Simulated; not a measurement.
# Scatterers in a linear Cu chain, part 2 of 6

Which defect blocks the current most, and in which spin?

DFT RPBE, plane waves, PAW; relaxation of a chain's period (the session's first sound run).

So far. Step 2 (Relaxing the period): The cell's length comes to 2.344 Å with no moment.

## Step 3: The perfect wire

This step: DFT RPBE, plane waves, PAW; channels and complex bands of a perfect chain.

At the relaxed period the Bloch states of the perfect chain are found at each energy: those that move forward count the open channels, and those that decay describe how a disturbance dies away inside the wire itself. An energy step of 0.035 eV is under the 0.039 eV that the program asks for its thermal average at 300 K.

input.yaml

```yaml
crystal:
  lattice:
    - [7.5, 0.0, 0.0]
    - [0.0, 7.5, 0.0]
    - [0.0, 0.0, 2.3442388206]
  atoms:
    - { symbol: Cu, position: [0.5, 0.5, 0.0] }
kpoints:
  mp_grid: { grid: [1, 1, 35] }
scf:
  occupations: { method: fermi_dirac, width: 0.05 }
hamiltonian:
  xc: rpbe
output:
  transmission:
    e_range: [-2, 2]
    de: 0.035
    kmesh: [1, 1]
    reduced_basis: true
    leads: [[0, 0]]
```

Run with:

```
dft run input.yaml --threads 4 --pin off --max-ram 8192MiB --backend cpu --events-out ev --progress --plain --runs-dir out
```

Numbers of over 12 decimals in the logs are rounded to 6 here.

Output:

```text
[...]
Crystal: 1 atoms, lattice volume = 131.863 Å³
Basis set: ecut = 420 eV, 2551 PW (Γ)
Bands: 14, of which v1, the nominal top of the filled ones, is band 10 counted from 1 (9 counted from 0)
Symmetry: 16 space group operations
[...]
k-points: 18 of 35
[...]
SCF iter   1: F=—  HF=-6628.668568 eV  |F-HF|=—  |Δ(HF+E_count)|=         —  Δρ=5.85e-3  dr2=2.84e-2  ethr=1.77e-3  ⟨swp⟩=5.1  Hψ=1428  notcnv=0
[...]
SCF iter   6: F=-6628.669560 eV  HF=-6628.669560 eV  |F-HF|=5.89e-8  |Δ(HF+E_count)|=   5.59e-8  Δρ=8.62e-6  dr2=5.62e-8  ethr=5.26e-10  ⟨swp⟩=5.8  Hψ=930  notcnv=0
SCF 1 converged in 6 iterations: F = -6628.669560 eV  dr2 = 5.62e-8
[...]
transmission: 3 of 18 steps passed
transmission: 6 of 18 steps passed
[...]
transmission: 18 of 18 steps passed
SCF converged after 6 iterations
Free energy (F): -6628.669560 eV
[...]
Internal energy: -6628.654912 eV  (E = F + TS)
E sigma→0 (E₀):  -6628.662236 eV
Entropy (-TS):   -0.014648 eV (-14.648 meV/atom)
Fermi energy:    -3.182591 eV
[...]
--- Band table (eV; the first three rows and the last of 18) ---
  k-point 0: bands = [... 6 lower, -3.9801, -3.9771, -3.2682, -3.2682, -0.0192, -0.0192, 1.2439, 2.5859]
  k-point 1: bands = [... 6 lower, -3.9773, -3.9744, -3.2869, -3.2869, 0.0136, 0.0136, 1.2652, 2.6076]
  k-point 2: bands = [... 6 lower, -3.9692, -3.9664, -3.3407, -3.3407, 0.1100, 0.1100, 1.3292, 2.6728]
  k-point 17: bands = [... 6 lower, -3.6435, -3.6431, -3.3269, 0.7662, 3.4686, 6.4543, 6.4543, 7.5886]
--- Transmission ---
  basis      : 497 plane waves across, 3 finite elements along
  points     : 1, standing for a mesh of 1 x 1
  filling    : by the input's occupations and mesh, since the crystals that have channels conduct as metals do. If one of these is a semiconductor, that mesh has misplaced its level
  energies   : 115 from -2.000000 to 1.990000 eV about the Fermi level, 0.035000 eV apart; the leads are filled to 0.000000 eV, and channels, transmission and decay are at -0.005000 eV
  crystal 0  : Cu1, at the sites [0, 0], period 2.3442 Å: whole cells are its period
    offset         : up to 0.0000 Å between an atom of the period and one for which it stands
    filled         : 41.8 meV over the level at which it is neutral
    channels       : 1.000000e0 a spin
    conductance    : 1.4797e14 S/m² at 300 K; may be off by some 0.0 % by where its bands' edges are placed, 23.8 % from the distance to neutral
```

Elapsed: 15 s, on 4 threads of Intel Xeon Platinum 8259CL at 2.50GHz (Skylake/Cascade Lake), shared host; peak memory 0.49 GiB; 46 s of CPU time.

Numbers from this step:

```yaml
energy_at_zero_smearing: -6628.6622 eV
channels_at_the_energy_nearest_the_fermi_level_one_spin: 1
conductance_of_the_lead_as_this_run_defines_it: 1.074 G₀
band_gap: 0 eV
```

The open channels of the lead, one spin by energy, zero at the Fermi level:

energy (eV), open channels of the lead, one spin and a bar from the least value:
```
   -2.000       1.00 
   -1.895       1.00 
   -1.790       1.00 
   -1.685       1.00 
   -1.615       1.00 
   -1.510       3.00 ############
   -1.405       3.00 ############
   -1.300       3.00 ############
   -1.195       3.00 ############
   -1.090       3.00 ############
   -0.985       3.00 ############
   -0.915       4.00 ##################
   -0.810       4.00 ##################
   -0.705       6.00 ##############################
   -0.600       6.00 ##############################
   -0.495       6.00 ##############################
   -0.390       4.00 ##################
   -0.285       4.00 ##################
   -0.215       4.00 ##################
   -0.110       3.00 ############
   -0.005       1.00 
    0.100       1.00 
    0.205       1.00 
    0.310       1.00 
    0.415       1.00 
    0.485       1.00 
    0.590       1.00 
    0.695       1.00 
    0.800       1.00 
    0.905       1.00 
    1.010       1.00 
    1.115       1.00 
    1.185       1.00 
    1.290       1.00 
    1.395       1.00 
    1.500       1.00 
    1.605       1.00 
    1.710       1.00 
    1.815       1.00 
    1.885       1.00
```

The slowest values at each energy, most degenerate partners merged, listed up to 1.5 1/Å. Table of Im kz of the slowest decaying states by energy, zero at the Fermi level:

```
energy (eV)  decay 1 (Å⁻¹)  decay 2 (Å⁻¹)  decay 3 (Å⁻¹)  decay 4 (Å⁻¹)
     -2.000          0.509          0.734           1.16           1.18
     -1.790          0.363          0.662           1.09           1.11
     -1.615          0.143          0.592           1.03           1.04
     -1.405          0.491          0.928          0.938           1.28
     -1.195          0.353          0.793          0.802           1.26
     -0.985         0.0617          0.583          0.591           1.24
     -0.810          0.162          0.181           1.22           1.25
     -0.600           1.19           1.24           1.35              -
     -0.390          0.379          0.380           1.17           1.22
     -0.215          0.666          0.666           1.14           1.21
     -0.005          0.155          0.256          0.854          0.854
      0.205          0.279          0.406          0.984          0.984
      0.415          0.346          0.509           1.06           1.08
      0.590          0.383          0.577           1.04           1.15
      0.800          0.412          0.646           1.01           1.13
      1.010           0.43          0.704          0.978           1.12
      1.185          0.437          0.746          0.952           1.11
      1.395          0.439          0.791          0.921           1.10
      1.605          0.432          0.832          0.888           1.07
      1.815          0.419          0.853          0.868           1.04
```

By hand: the program gives 1.4797 × 10^14 S/m² over the cell's cross-section of 56.25 Å² = 5.625 × 10^-19 m², so one cell conducts 8.323 × 10^-5 S. Divided by G0 = 2e²/h = 7.748 × 10^-5 S this is 1.07 G0, a resistance of 12.0 kΩ.

At the computed energy nearest the Fermi level there are 1 channel a spin, and the thermal average gives 1.07 G₀.

## Step 4: Relaxation of the scattering region, 13 atoms, defect one Cu replaced by Y

This step: DFT RPBE, plane waves, PAW; relaxation of a junction in a chain, ends held.

System of this step: linear Cu chain, one Cu replaced by Y. The cell holds 13 atoms: 12 Cu and 1 Y. Cell: a = 7.500 Å, b = 7.500 Å, c = 31.519 Å, α = 90.0°, β = 90.0°, γ = 90.0°. Regions: held atoms, 7 atoms (7 Cu); free atoms, 6 atoms (5 Cu and 1 Y). Vacuum lies along a and b. The structure's axis is c.

6 atoms at the defect are free to relax, while 7 stay where the perfect chain has them, so that the ends still repeat as a lead.

input.yaml

```yaml
crystal:
  lattice:
    - [7.5, 0.0, 0.0]
    - [0.0, 7.5, 0.0]
    - [0.0, 0.0, 31.5191046678]
  atoms:
    - { symbol: Cu, position: [0.5, 0.5, 0.0] }
    - { symbol: Cu, position: [0.5, 0.5, 0.074375172] }
    - { symbol: Cu, position: [0.5, 0.5, 0.148750343] }
    - { symbol: Cu, position: [0.5, 0.5, 0.223125515] }
    - { symbol: Cu, position: [0.5, 0.5, 0.297500687] }
    - { symbol: Cu, position: [0.5, 0.5, 0.371875858] }
    - { symbol: "Y", position: [0.5, 0.5, 0.462812414], spin: 1.0 }
    - { symbol: Cu, position: [0.5, 0.5, 0.55374897] }
    - { symbol: Cu, position: [0.5, 0.5, 0.628124142] }
    - { symbol: Cu, position: [0.5, 0.5, 0.702499313] }
    - { symbol: Cu, position: [0.5, 0.5, 0.776874485] }
    - { symbol: Cu, position: [0.5, 0.5, 0.851249657] }
    - { symbol: Cu, position: [0.5, 0.5, 0.925624828] }
magnetization:
  spin_polarized: true
kpoints:
  mp_grid: { grid: [1, 1, 2] }
scf:
  occupations: { method: fermi_dirac, width: 0.05 }
hamiltonian:
  xc: rpbe
relax:
  constraints: [{ sites: [0, 1, 2, 3, 10, 11, 12] }]
  f_tol: 0.03
  max_steps: 40
```

Output:

```text
Warning: crystal.symmetry: narrowed to the stabiliser of the relax constraints — unitary ops 16 → 8; lowered at sites 3, 9 (the operations that carried what is held of a site onto what its image site leaves free; the constrained walk keeps no symmetry that its constraints do not admit)
[...]
Crystal: 13 atoms, lattice volume = 1772.950 Å³
Basis set: ecut = 420 eV, 34633 PW (Γ), exchange–correlation on 108×108×432 points (8 copies of the dense FFT grid, shifted against one another)
Bands: 144, of which v1, the nominal top of the filled ones, is band 120 counted from 1 (119 counted from 0)
Symmetry: 8 space group operations
k-points: 2
[...]
Starting moments: Σ|m| = 1 μB on 1 of 13 sites
[...]
SCF iter   1: F=—  HF=-83400.147857 eV  |F-HF|=—  |Δ(HF+E_count)|=         —  Δρ=1.55e-2 (↑1.55e-2 ↓1.39e-2)  dr2=1.91e1  dr2_m=8.40e-2  M=0.163 μB ∫|m|=0.471 μB  β_m=0.30  ethr=3.10e-3  ⟨swp⟩=7.0  Hψ=2313  notcnv=0  defer=16
[...]
SCF iter  34: F=-83397.787354 eV  HF=-83397.787356 eV  |F-HF|=2.29e-6  |Δ(HF+E_count)|=   8.88e-7  Δρ=2.14e-6 (↑2.14e-6 ↓1.69e-6)  dr2=3.81e-7  dr2_m=1.61e-8  M=0.648 μB ∫|m|=1.096 μB  ethr=5.14e-10  ⟨swp⟩=2.8  Hψ=1115  notcnv=0
SCF 1 converged in 34 iterations: F = -83397.787354 eV  dr2 = 3.81e-7
[...]
relax step   1: F+E_penalty+E_count = -83397.78735406 eV  Δ(F+E_penalty+E_count) = +0.000e0 eV  max|allowed force component| = 7.001e-1 eV/Å  Δτ_max = 0.0000 Å  (34 SCF iters, dr2 threshold 2.25e-5 eV, accepted)
[...]
Starting moments: Σ|m| = 1 μB on 1 of 13 sites; this step starts from the density that it was given
[...]
SCF iter  12: F=-83397.870102 eV  HF=-83397.870110 eV  |F-HF|=7.68e-6  |Δ(HF+E_count)|=   2.03e-6  Δρ=1.00e-5 (↑1.00e-5 ↓9.97e-6)  dr2=6.34e-6  dr2_m=5.16e-8  M=0.635 μB ∫|m|=1.058 μB  ethr=7.17e-9  ⟨swp⟩=1.5  Hψ=1449  notcnv=0
SCF 2 converged in 12 iterations: F = -83397.870102 eV  dr2 = 6.34e-6
[...]
relax step   2: F+E_penalty+E_count = -83397.87010183 eV  Δ(F+E_penalty+E_count) = -8.275e-2 eV  max|allowed force component| = 3.839e-1 eV/Å  Δτ_max = 0.0959 Å  (12 SCF iters, dr2 threshold 3.06e-5 eV, accepted)
SCF iter   1: F=—  HF=-83397.918944 eV  |F-HF|=—  |Δ(HF+E_count)|=         —  Δρ=1.69e-3 (↑1.69e-3 ↓1.64e-3)  dr2=2.59e-1  dr2_m=1.06e-3  M=0.560 μB ∫|m|=0.978 μB  β_m=0.30  ethr=6.01e-4  ⟨swp⟩=4.5  Hψ=1225  notcnv=0  defer=54
[...]
SCF iter  19: F=-83397.899219 eV  HF=-83397.899224 eV  |F-HF|=4.48e-6  |Δ(HF+E_count)|=   1.40e-8  Δρ=5.46e-6 (↑5.46e-6 ↓5.05e-6)  dr2=4.12e-6  dr2_m=1.35e-8  M=0.624 μB ∫|m|=1.008 μB  ethr=6.18e-10  ⟨swp⟩=1.0  Hψ=1442  notcnv=0
SCF 3 converged in 19 iterations: F = -83397.899219 eV  dr2 = 4.12e-6
relax step   3: F+E_penalty+E_count = -83397.89921904 eV  Δ(F+E_penalty+E_count) = -2.912e-2 eV  max|allowed force component| = 5.874e-2 eV/Å  Δτ_max = 0.1134 Å  (19 SCF iters, dr2 threshold 9.21e-6 eV, accepted)
SCF iter   1: F=—  HF=-83397.901016 eV  |F-HF|=—  |Δ(HF+E_count)|=         —  Δρ=2.41e-4 (↑2.41e-4 ↓2.35e-4)  dr2=4.54e-3  dr2_m=2.63e-5  M=0.637 μB ∫|m|=1.021 μB  β_m=0.65  ethr=3.13e-5  ⟨swp⟩=4.0  Hψ=1035  notcnv=0  defer=54
[...]
SCF iter  24: F=-83397.900184 eV  HF=-83397.900184 eV  |F-HF|=1.40e-8  |Δ(HF+E_count)|=  7.42e-10  Δρ=2.99e-7 (↑2.95e-7 ↓2.99e-7)  dr2=1.47e-8  dr2_m=2.22e-10  M=0.628 μB ∫|m|=1.016 μB  ethr=1.00e-12  ⟨swp⟩=1.0  Hψ=1418  notcnv=0
SCF 4 converged in 24 iterations: F = -83397.900184 eV  dr2 = 1.47e-8
relax step   4: F+E_penalty+E_count = -83397.90018391 eV  Δ(F+E_penalty+E_count) = -9.649e-4 eV  max|allowed force component| = 8.914e-3 eV/Å  Δτ_max = 0.0178 Å  (24 SCF iters, accepted)
SCF converged after 24 iterations
Magnetization: 0.6275 μB (119.8138 up, 119.1862 down)
Absolute magnetization: 1.0333 μB (∫|ρ↑−ρ↓|, with the PAW one-centre terms)
[...]
Per-site moments (μB) at R_I (Å): [(-0.00845017, 0.966999), (-0.00489411, 0.966999), (-0.00944569, 0.966999), (-0.000962841, 0.966999), (-0.012291, 0.987556), (0.012410, 0.999626), (0.215883, 1.116077), (0.012547, 0.999681), (-0.012033, 0.985763), (-0.000610799, 0.985763), (-0.00936073, 0.966999), (-0.00503761, 0.966999), (-0.00839557, 0.966999)]
Free energy (F): -83397.900184 eV
[...]
Internal energy: -83397.762318 eV  (E = F + TS)
E sigma→0 (E₀):  -83397.831251 eV
Entropy (-TS):   -0.137866 eV (-10.605 meV/atom)
Fermi energy:    -2.713935 eV
[...]
--- Forces (eV/Å), atoms counted from 1 ---
  atom   1  Cu    -0.00000000     0.00000000    -0.03879428
  atom   2  Cu     0.00000000     0.00000000     0.03759103
  atom   3  Cu     0.00000000     0.00000000    -0.05335849
  atom   4  Cu    -0.00000000     0.00000000     0.25585580
  atom   5  Cu    -0.00000000     0.00000000    -0.00458347
  atom   6  Cu    -0.00000000     0.00000000     0.00803983
  atom   7  Y      0.00000000     0.00000000     0.00047667
  atom   8  Cu     0.00000000     0.00000000    -0.00891412
  atom   9  Cu     0.00000000     0.00000000     0.00542667
  atom  10  Cu    -0.00000000     0.00000000    -0.00411072
  atom  11  Cu    -0.00000000     0.00000000    -0.18497935
  atom  12  Cu     0.00000000     0.00000000    -0.05360909
  atom  13  Cu    -0.00000000     0.00000000     0.04096168
  max |Σ_I F_I| component: 2.18e-6 eV/Å
--- Relaxed structure (4 steps of the walk, 4 accepted, 0 SCFs on fresh bases) ---
  F+E_penalty+E_count = -83397.90018391 eV   max|allowed force component| = 8.914e-3 eV/Å
  atoms:
    - { symbol: Cu, position: [0.5, 0.5, 1.5384615002884855e-10] }
    - { symbol: Cu, position: [0.5, 0.5, 0.074375] }
    - { symbol: Cu, position: [0.5, 0.5, 0.148750] }
    - { symbol: Cu, position: [0.5, 0.5, 0.223126] }
    - { symbol: Cu, position: [0.5, 0.5, 0.299082] }
    - { symbol: Cu, position: [0.5, 0.5, 0.375966] }
    - { symbol: Y, position: [0.5, 0.5, 0.461833] }
    - { symbol: Cu, position: [0.5, 0.5, 0.547675] }
    - { symbol: Cu, position: [0.5, 0.5, 0.624564] }
    - { symbol: Cu, position: [0.5, 0.5, 0.700382] }
    - { symbol: Cu, position: [0.5, 0.5, 0.776874] }
    - { symbol: Cu, position: [0.5, 0.5, 0.851250] }
    - { symbol: Cu, position: [0.5, 0.5, 0.925625] }
```

Run time: 4.7 min. Hardware: 4 threads; peak memory 4 GiB.

Step by step:

```
step  energy less that of the first step (eV)  largest force component (eV/Å)
   1                                   0.0000                          0.7001
   2                                  -0.0827                          0.3839
   3                                  -0.1119                          0.0587
   4                                  -0.1128                          0.0089
```

The atoms that moved most (Å):

```
atom     dx     dy      dz  length
 Cu8  0.000  0.000  -0.191   0.191
 Cu6  0.000  0.000   0.129   0.129
 Cu9  0.000  0.000  -0.112   0.112
Cu10  0.000  0.000  -0.067   0.067
 Cu5  0.000  0.000   0.050   0.050
  Y7  0.000  0.000  -0.031   0.031
```

Numbers from this step:

```yaml
energy_at_zero_smearing: -83397.8313 eV
total_moment: 0.6275 μB
absolute_moment: 1.033 μB
```

Site moment by atom:

```
atom  site moment (μB)
 Cu1            -0.008
 Cu2            -0.005
 Cu3            -0.009
 Cu4            -0.001
 Cu5            -0.012
 Cu6             0.012
  Y7             0.216
 Cu8             0.013
 Cu9            -0.012
Cu10            -0.001
Cu11            -0.009
Cu12            -0.005
Cu13            -0.008
```

The largest force component on a free atom ends at 0.009 eV/Å, under the limit of 0.03. Y ends nearest to Cu at 2.71 Å and Cu at 2.71 Å; its sphere holds +0.22 μB.

(Part 2 of 6 ends here.)

[Logs are printed without paths, hosts, clocks, repeated set-up lines and the standing remarks that a program may print on its own settings, such as how far it seeks lower states.]

[Hosts, paths, dates, database ids (printed as entryN), source tags and the programs' standing remarks are cut or masked in the printed files.]
